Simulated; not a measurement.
## 2H-VS2 monolayer in a perpendicular field

Wanted: the out-of-plane response of the 2H-VS2 monolayer. A positive field points along +c.

Main program and level: unnamed code; plane-wave DFT, PBE+U-D4, built-in PAW.

Most raw output is cut from this account.

### Step 1. Set-up

The cell holds 3 atoms: 2 S and 1 V. Its edges and angles: a = 3.170 Å, b = 3.170 Å, c = 37.448 Å, α = 90.0°, β = 90.0°, γ = 120.0°. Vacuum lies along c.

### Step 2. Relaxing the slab

The starting cell is a guess, so the in-plane lattice and the atoms are relaxed first, with the slab cut off from its images along the normal.

Contents of input.yaml:

```yaml
crystal:
  lattice:
    - [3.17, 0.0, 0.0]
    - [-1.585, 2.74530053, 0.0]
    - [0.0, 0.0, 37.4484923681]
  atoms:
    - { symbol: S, position: [0.3333333333, 0.6666666667, 0.4566271943] }
    - { symbol: V, position: [0.0, 0.0, 0.5], spin: 1.0 }
    - { symbol: S, position: [0.3333333333, 0.6666666667, 0.5433728057] }
  periodic: [true, true, false]
magnetization:
  spin_polarized: true
kpoints:
  mp_grid: { grid: [12, 12, 1] }
hamiltonian:
  xc: pbe
  dispersion: d4
  hubbard: { sites: [{ species: V, l: d, u_eff: 2.0 }] }
scf:
  occupations: { method: fermi_dirac, width: 0.05 }
  convergence: { dr2_threshold: 1.0e-09 }
relax:
  f_tol: 0.004
  max_steps: 90
  cell: {}
output:
  write_potential: true
  write_density: true
  volumetric_format: npy
```

Command:

```bash
$ dft run input.yaml --threads 2 --pin off --max-ram 3072MiB --backend cpu --events-out ev --progress --plain --runs-dir out
```

It took 5.3 min on 2 threads of Arm Neoverse V1, shared host; peak memory 1.3 GiB.

The steps of the relaxation:

| step | energy less that of the first step (eV) | largest force component (eV/Å) | volume (Å³) |
| --- | --- | --- | --- |
| 1 | 0.0000 | 1.7911 | 325.90 |
| 2 | -0.1795 | 0.7784 | 341.23 |
| 3 | -0.2464 | 0.1670 | 330.00 |
| 4 | -0.2501 | 0.0507 | 327.45 |
| 5 | -0.2506 | 0.0014 | 326.23 |
| 6* | -0.2506 | 0.0014 | 326.23 |
| 6* | -0.2506 | 0.0014 | 326.23 |

Relaxation steps marked * repeat the geometry before them on a plane-wave basis chosen anew for their cell, so energy and pressure can jump there.

| cell as run | before | after | change |
| --- | --- | --- | --- |
| a (Å) | 3.170 | 3.172 | +0.1 % |
| b (Å) | 3.170 | 3.172 | +0.1 % |

The atoms that moved most (Å, along periodic axes as changes of fractional coordinates times the final cell, across vacuum about the mean position):

| atom | dx | dy | dz | length |
| --- | --- | --- | --- | --- |
| S3 | 0.000 | 0.000 | -0.132 | 0.132 |
| S1 | 0.000 | 0.000 | 0.132 | 0.132 |

The relaxed structure:

```xyz
3
Lattice="3.1716 0.0000 0.0000 -1.5858 2.7467 0.0000 0.0000 0.0000 37.4485" Properties=species:S:1:pos:R:3
S     0.0000    1.8311   17.2315
V     0.0000    0.0000   18.7242
S     0.0000    1.8311   20.2170
```

Numbers from this step:

```
total moment : 1.0000 μB
site moments : -0.1026, 1.005, -0.1026 μB
```

Site moment by atom:

| atom | site moment (μB) |
| --- | --- |
| S1 | -0.10 |
| V2 | 1.01 |
| S3 | -0.10 |

The lattice constant a goes from 3.170 to 3.172 Å.

### Step 3. Atoms held, field 0

A sawtooth potential applies the field, turning back in the middle of the vacuum. With the dipole correction the typed value is the field outside the slab. The induced dipole is small, so the SCF threshold is tight.

The cell differs from the one that the last finished run ended in (c 37.448 → 20.985 Å).

Contents of input.yaml:

```yaml
crystal:
  lattice:
    - [3.1715954031, 0.0, 0.0]
    - [-1.5857977015, 2.7466821896, 0.0]
    - [0.0, 0.0, 20.9854589814]
  atoms:
    - { symbol: S, position: [0.3333333333, 0.6666666667, 0.4288683897], spin: -0.1 }
    - { symbol: V, position: [0.0, 0.0, 0.5], spin: 1.01 }
    - { symbol: S, position: [0.3333333333, 0.6666666667, 0.5711316103], spin: -0.1 }
magnetization:
  spin_polarized: true
kpoints:
  mp_grid: { grid: [18, 18, 1] }
  band_path:
    path: [[0, 0, 0], [0.5, 0, 0], [0.33333333, 0.33333333, 0], [0, 0, 0]]
    npoints: 16
hamiltonian:
  xc: pbe
  dispersion: d4
  hubbard: { sites: [{ species: V, l: d, u_eff: 2.0 }] }
scf:
  occupations: { method: fermi_dirac, width: 0.05 }
  convergence: { dr2_threshold: 1.0e-10 }
efield:
  axis: 3
  dipole_correction: true
  ramp_position: 0.97
  ramp_width: 0.06
  amplitude: 0
output:
  dos: { projected: true, e_range: [-6, 5] }
  bader: true
  write_potential: true
  write_density: true
  volumetric_format: npy
  elf: true
```

The job ended after 4.4 min (2 threads; peak memory 1.4 GiB).

This step gave:

```
dipole along the normal           : -2.68e-7 e·Å
gap along the path                : 0.6609 eV
ionisation energy, upper face     : 6.249 eV
electron affinity, upper face     : 5.588 eV
gap, the smaller of path and mesh : 0.6609 eV
```

Running mean over a fixed 2.8 Å (it still follows the layers) of the planar mean; the ramp of the sawtooth is left out. Electron's electrostatic potential energy less the Fermi level against z:

z (Å), electron's electrostatic potential energy less the Fermi level (eV) and a bar from the least value:
```
     2.91       5.90 ##############################
     3.35       5.90 ##############################
     3.79       5.90 ##############################
     4.08       5.90 ##############################
     4.52       5.90 ##############################
     4.95       5.90 ##############################
     5.39       5.89 ##############################
     5.83       5.88 ##############################
     6.12       5.85 ##############################
     6.56       5.69 ##############################
     7.00       5.06 ############################
     7.43       3.37 ########################
     7.87       1.22 ####################
     8.31      -0.77 ###############
     8.60      -2.07 ############
     9.04      -4.37 #######
     9.47      -6.57 ###
     9.91      -7.66 
    10.35      -7.72 
    10.64      -7.72 
    11.08      -7.66 
    11.51      -6.57 ###
    11.95      -4.37 #######
    12.39      -2.07 ############
    12.68      -0.77 ###############
    13.12       1.22 ####################
    13.55       3.37 ########################
    13.99       5.06 ############################
    14.43       5.69 ##############################
    14.86       5.85 ##############################
    15.16       5.88 ##############################
    15.59       5.89 ##############################
    16.03       5.90 ##############################
    16.47       5.90 ##############################
    16.91       5.90 ##############################
    17.20       5.90 ##############################
    17.63       5.90 ##############################
    18.07       5.90 ##############################
```

The density of states has structure finer than the step of the table below, so its rows give means over 0.2 eV, whole bins alone (the curve runs from -6 to 2.3 eV). Peaks (eV: height): total -4.65: 5.11, -4.59: 4.95, -3.49: 5.23, -3.44: 4.88, -1.48: 4.97, -1.31: 7.84, -0.95: 6.74; up -4.65: 3.70, -3.85: 3.96, -1.48: 3.28, -1.37: 2.43, -0.95: 5.34, 1.17: 4.24, 2.27: 2.54; down -4.59: 3.84, -3.49: 3.97, -3.44: 4.27, -2.36: 1.86, -1.31: 6.28, -0.90: 2.11, 0.78: 2.32.

Density of states against energy, zero at the Fermi level of the run, which the smearing sets inside the gap; means over each step; values in states/eV a cell:

| energy (eV) | total | up | down |
| --- | --- | --- | --- |
| -5.8 | 0.240 | 0.240 | 0 |
| -5.6 | 0.734 | 0.480 | 0.254 |
| -5.4 | 1.24 | 0.790 | 0.449 |
| -5.2 | 1.55 | 1.05 | 0.496 |
| -5.0 | 2.05 | 1.18 | 0.864 |
| -4.8 | 2.39 | 1.31 | 1.08 |
| -4.6 | 3.49 | 1.47 | 2.02 |
| -4.4 | 2.28 | 0.590 | 1.69 |
| -4.2 | 0.972 | 0.518 | 0.454 |
| -4.0 | 1.98 | 1.55 | 0.435 |
| -3.8 | 3.55 | 2.66 | 0.897 |
| -3.6 | 3.02 | 0.783 | 2.23 |
| -3.4 | 2.38 | 0.664 | 1.71 |
| -3.2 | 1.34 | 0.645 | 0.697 |
| -3.0 | 2.60 | 1.53 | 1.07 |
| -2.8 | 2.65 | 1.56 | 1.09 |
| -2.6 | 2.91 | 1.69 | 1.22 |
| -2.4 | 2.73 | 1.25 | 1.48 |
| -2.2 | 2.45 | 1.30 | 1.15 |
| -2.0 | 2.51 | 1.55 | 0.960 |
| -1.8 | 1.92 | 1.00 | 0.917 |
| -1.6 | 2.52 | 1.55 | 0.968 |
| -1.4 | 5.72 | 2.11 | 3.61 |
| -1.2 | 3.75 | 1.30 | 2.44 |
| -1.0 | 4.45 | 3.12 | 1.33 |
| -0.8 | 1.98 | 1.63 | 0.353 |
| -0.6 | 1.00 | 1.00 | 0 |
| -0.4 | 0.477 | 0.477 | 0 |
| -0.2 | 0 | 0 | 0 |
| 0.0 | 0 | 0 | 0 |
| 0.2 | 5.8e-5 | 5.8e-5 | 0 |
| 0.4 | 0.437 | 0.254 | 0.184 |
| 0.6 | 1.78 | 0.538 | 1.24 |
| 0.8 | 2.93 | 1.23 | 1.70 |
| 1.0 | 2.23 | 1.29 | 0.936 |
| 1.2 | 3.39 | 2.92 | 0.471 |
| 1.4 | 1.72 | 1.41 | 0.308 |
| 1.6 | 1.05 | 0.918 | 0.135 |
| 1.8 | 0.867 | 0.867 | 0 |
| 2.0 | 1.46 | 1.46 | 0 |
| 2.2 | 1.48 | 1.48 | 0 |

Projected DOS per atom over height of the atomic layer and energy from the Fermi level. Layers: S V S from below.

Values in states/eV, 22 rows by 3 columns, each cell a mean:
```
0.33 0.77 0.33
0.20 0.53 0.20
0.35 1.56 0.35
0.22 2.19 0.22
0.10 1.38 0.10
0.00 0.03 0.00
0.00 0.02 0.00
0.10 0.70 0.10
0.92 1.47 0.92
1.91 1.10 1.91
0.76 0.72 0.76
0.71 0.93 0.71
0.83 1.06 0.83
0.90 0.82 0.90
0.65 0.36 0.65
1.18 0.59 1.18
0.98 0.61 0.98
0.66 0.35 0.66
1.09 0.67 1.09
0.70 0.46 0.70
0.43 0.25 0.43
0.09 0.05 0.09
```
Columns: height of the atomic layer (Å) from 9 to 12.0; rows upwards: energy from the Fermi level (eV) from -5.96 to 2.23.

Projected DOS per atom, spin up over height of the atomic layer and energy from the Fermi level. Layers: S V S from below.

Values in states/eV, 22 rows by 3 columns, each cell a mean:
```
0.33 0.77 0.33
0.19 0.48 0.19
0.33 1.27 0.33
0.16 1.20 0.16
0.03 0.50 0.03
0.00 0.03 0.00
0.00 0.02 0.00
0.10 0.70 0.10
0.53 1.32 0.53
0.67 0.42 0.67
0.41 0.47 0.41
0.36 0.63 0.36
0.37 0.62 0.37
0.49 0.58 0.49
0.33 0.22 0.33
0.33 0.25 0.33
0.74 0.52 0.74
0.21 0.12 0.21
0.47 0.37 0.47
0.40 0.33 0.40
0.26 0.18 0.26
0.08 0.05 0.08
```
Columns: height of the atomic layer (Å) from 9 to 12.0; rows upwards: energy from the Fermi level (eV) from -5.96 to 2.23.

Projected DOS per atom, spin down over height of the atomic layer and energy from the Fermi level. Layers: S V S from below.

Ten even steps from '_' (0.00 states/eV) to '@' (1.24 states/eV), each cell a mean:
```
______
______
__::__
__%%__
__##__
______
______
______
--..--
@@++@@
::::::
::::::
------
--..--
::..::
**::**
..__..
--..--
==::==
::..::
..__..
______
```
Columns: height of the atomic layer (Å) from 9 to 12.0; rows upwards: energy from the Fermi level (eV) from -5.96 to 2.23.

Deep bands are left out, so band numbers here count from the lowest band kept and differ from the log's. Electronic bands along the path, in eV, zero at the Fermi level of the run, which the smearing sets inside the gap; # counts the bands kept:

| point | up #6 | up #7 | up #8 | up #9 | down #4 | down #5 | down #6 | down #7 |
| --- | --- | --- | --- | --- | --- | --- | --- | --- |
| Γ | -1.23 | -0.35 | 2.43 | 2.43 | -1.50 | -0.83 | -0.83 | 1.58 |
| halfway | -1.19 | -0.89 | 1.30 | 1.59 | -1.73 | -1.25 | -1.22 | 0.87 |
| M | -1.14 | -1.04 | 0.82 | 1.03 | -2.36 | -1.37 | -1.10 | 0.48 |
| halfway | -1.53 | -0.65 | 0.63 | 1.40 | -2.78 | -2.46 | -1.38 | 0.90 |
| K | -1.66 | -0.39 | 0.31 | 1.81 | -3.26 | -3.13 | -1.45 | 1.19 |
| halfway | -0.98 | -0.94 | 1.21 | 1.29 | -2.38 | -1.67 | -0.98 | 0.82 |
| Γ | -1.23 | -0.35 | 2.43 | 2.43 | -1.50 | -0.83 | -0.83 | 1.58 |

Spin density in the ca plane at fractional y = 0.667, with atoms of S within 0.2 Å of it.

Ten even steps from '0' (-0.04 e/Å³) to '9' (0.10 e/Å³), each cell a mean:
```
22222222222222222222233698432222222222222222
22222222222222222222233698432222222222222222
22222222222222222222123466321122222222222222
22222222222222222221001343200022222222222222
22222222222222222232100122101233222222222222
22222222222222222333200122101233222222222222
22222222222222222221001233200022222222222222
22222222222222222221112465321122222222222222
```
Columns run along c (16.0 Å, from fractional 0.08 to 0.85 of the cell), rows up along a (3.2 Å). Atoms in or near the plane, at fractional coordinates: S at (0.43, 0.33), S at (0.57, 0.33).

Valence density in the ca plane at fractional y = 0.667, with atoms of S within 0.2 Å of it. It is the smooth field of the valence electrons, not physical close to the nuclei.

Values in units of 1e-1 e/Å³, 5 rows by 16 columns, each cell a mean:
```
0.0 0.0 0.0 0.0 0.0 0.0 0.5 1.8 3.2 3.2 1.8 0.5 0.0 0.0 0.0 0.0
0.0 0.0 0.0 0.0 0.0 0.1 1.2 4.4 3.4 3.4 4.4 1.2 0.1 0.0 0.0 0.0
0.0 0.0 0.0 0.0 0.0 0.2 4.3 9.4 5.5 5.5 9.4 4.3 0.2 0.0 0.0 0.0
0.0 0.0 0.0 0.0 0.0 0.2 5.2 8.2 6.1 6.1 8.2 5.2 0.2 0.0 0.0 0.0
0.0 0.0 0.0 0.0 0.0 0.1 2.1 7.1 4.1 4.1 7.1 2.1 0.1 0.0 0.0 0.0
```
Columns run along c (16.0 Å, from fractional 0.08 to 0.85 of the cell), rows up along a (3.2 Å). Atoms in or near the plane, at fractional coordinates: S at (0.43, 0.33), S at (0.57, 0.33).

Electrostatic potential energy in the ca plane at fractional y = 0.667, with atoms of S within 0.2 Å of it. With pseudopotentials it is smooth inside the atoms' cores, unlike the true potential.

Ten even steps from '0' (-36 eV) to '9' (4 eV), each cell a mean:
```
99999999999999999999988655788999999999999999
99999999999999999999988655789999999999999999
99999999999999999998778777777789999999999999
99999999999999999973126888731158999999999999
99999999999999999840002788500017999999999999
99999999999999999840102788500017999999999999
99999999999999999962015788720048999999999999
99999999999999999987677777776789999999999999
```
Columns run along c (16.0 Å, from fractional 0.08 to 0.85 of the cell; values clipped at the 3rd and 97th percentile), rows up along a (3.2 Å). Atoms in or near the plane, at fractional coordinates: S at (0.43, 0.33), S at (0.57, 0.33).

The gap is 0.66 eV, with the valence edge 6.25 eV and the conduction edge 5.59 eV under the upper vacuum level.

### Step 4. Single point, field 0.1 V/Å

Changes to input.yaml since step 3:

```diff
@@ -28,6 +28,4 @@
   ramp_width: 0.06
-  amplitude: 0
+  amplitude: 0.1
 output:
-  dos: { projected: true, e_range: [-6, 5] }
-  bader: true
   write_potential: true
@@ -35,2 +33 @@
   volumetric_format: npy
-  elf: true
```

Wall time 5 min (2 threads); peak memory 1.4 GiB; 9.9 min of CPU time.

The dipole is 0.0243 e·Å, and the gap 0.661 eV.

### Step 5. Atoms held, field -0.1 V/Å

Changes to input.yaml since step 4:

```diff
@@ -28,3 +28,3 @@
   ramp_width: 0.06
-  amplitude: 0.1
+  amplitude: -0.1
 output:
```

Run time: 4.9 min. Hardware: 2 threads; peak memory 1.4 GiB.

The dipole is -0.0243 e·Å, and the gap 0.661 eV.

### Step 6. Atoms held, field 0.2 V/Å

Changes to input.yaml since step 5:

```diff
@@ -28,3 +28,3 @@
   ramp_width: 0.06
-  amplitude: -0.1
+  amplitude: 0.2
 output:
```

Elapsed: 30 s, on 2 threads; peak memory 0.62 GiB; 60 s of CPU time.

The dipole is 0.0485 e·Å, and the gap 0.660 eV.

### Step 7. Atoms held, field -0.2 V/Å

Changes to input.yaml since step 6:

```diff
@@ -28,3 +28,3 @@
   ramp_width: 0.06
-  amplitude: 0.2
+  amplitude: -0.2
 output:
```

Elapsed: 30 s, on 2 threads; peak memory 0.62 GiB.

The dipole is -0.0485 e·Å, and the gap 0.660 eV.

### Step 8. Single point, field 0.35 V/Å

Changes to input.yaml since step 7:

```diff
@@ -28,4 +28,6 @@
   ramp_width: 0.06
-  amplitude: -0.2
+  amplitude: 0.35
 output:
+  dos: { projected: true, e_range: [-6, 5] }
+  bader: true
   write_potential: true
@@ -33 +35,2 @@
   volumetric_format: npy
+  elf: true
```

The job ended after 44 s (2 threads; peak memory 0.63 GiB; 87 s of CPU time).

The dipole is 0.0849 e·Å, and the gap 0.660 eV.

### Step 9. Response, atoms held

This step: plane-wave DFT, PBE+U-D4, built-in PAW; response to a field along the normal, atoms held.

The dipoles give the slope, and the difference of two potentials shows where the field is screened.

This step gave:

```yaml
equivalent_conductor_thickness_p_eps_0ae: 5.039 Å
distance_between_the_outer_atoms: 2.985 Å
```

Dipole of the cell against applied field:

| applied field (V/Å) | dipole of the cell (e·Å) |
| --- | --- |
| -0.200 | -0.0485 |
| -0.100 | -0.0243 |
| 0.000 | -2.7e-7 |
| 0.100 | 0.0243 |
| 0.200 | 0.0485 |
| 0.350 | 0.0849 |

The total moment stays at 1.000 μB for applied field from -0.2 to 0.35 V/Å.

Local field over the applied field, running mean. From the potentials at -0.1 and 0.1 V/Å; running mean over 2.5 Å. Local field over applied field against z:

z (Å), local field over applied field and a bar:
```
     4.08      1.000 ##############################
     4.37      0.999 ##############################
     4.81      0.998 ##############################
     5.10      0.996 ##############################
     5.54      0.990 ##############################
     5.83      0.980 #############################
     6.12      0.964 #############################
     6.56      0.915 ###########################
     6.85      0.858 ##########################
     7.14      0.780 #######################
     7.58      0.636 ###################
     7.87      0.533 ################
     8.31      0.374 ###########
     8.60      0.273 ########
     8.89      0.186 #####
     9.33      0.098 ##
     9.62      0.066 #
     9.91      0.046 #
    10.35      0.028 
    10.64      0.028 
    11.08      0.046 #
    11.37      0.066 #
    11.66      0.098 ##
    12.10      0.186 #####
    12.39      0.273 ########
    12.68      0.374 ###########
    13.12      0.533 ################
    13.41      0.636 ###################
    13.84      0.780 #######################
    14.14      0.858 ##########################
    14.43      0.915 ###########################
    14.86      0.964 #############################
    15.16      0.980 #############################
    15.45      0.990 ##############################
    15.88      0.996 ##############################
    16.18      0.998 ##############################
    16.61      0.999 ##############################
    16.91      1.000 ##############################
```

Electrons, planar mean, per unit field. Induced electron density against z:

z (Å), induced electron density (e/Å³ per V/Å) and a bar from the least value:
```
     4.08    0.00000 ###############
     4.52    0.00000 ###############
     4.95    0.00001 ###############
     5.39    0.00003 ###############
     5.83    0.00009 ###############
     6.27    0.00022 ################
     6.70    0.00056 #################
     7.14    0.00130 ####################
     7.58    0.00263 ##########################
     8.02    0.00374 ##############################
     8.45    0.00238 #########################
     8.89    0.00080 ##################
     9.33    0.00105 ###################
     9.76   -0.00046 #############
    10.20   -0.00067 ############
    10.78    0.00067 ##################
    11.22    0.00046 #################
    11.66   -0.00105 ###########
    12.10   -0.00080 ############
    12.53   -0.00238 #####
    12.97   -0.00374 
    13.41   -0.00263 ####
    13.84   -0.00130 ##########
    14.28   -0.00056 #############
    14.72   -0.00022 ##############
    15.16   -0.00009 ###############
    15.59   -0.00003 ###############
    16.03   -0.00001 ###############
    16.47    0.00000 ###############
    16.91    0.00000 ###############
```

By hand: between -0.1 and 0.1 V/Å the dipole changes by 0.04851 e·Å, a slope of 0.2426 e·Å²/V. A perfect conductor of thickness t has p = ε₀AEt, so t = 180.95 × 0.2426 / 8.711 = 5.04 Å (e/ε₀ = 180.95 V·Å, A in Å²).

The induced dipole is that of a conductor 5.04 Å thick.

(Part 1 of 2 ends here.)

[Logs are printed without paths, hosts, clocks, repeated set-up lines and the standing remarks that a program may print on its own settings, such as how far it seeks lower states.]

[Hosts, paths, dates, database ids (printed as entryN), source tags and the programs' standing remarks are cut or masked in the printed files.]

[Maps of the electrostatic potential energy from the program leave out the sawtooth potential of an applied field or a dipole correction, so their vacuum need not be flat; planar profiles and work functions include it.]
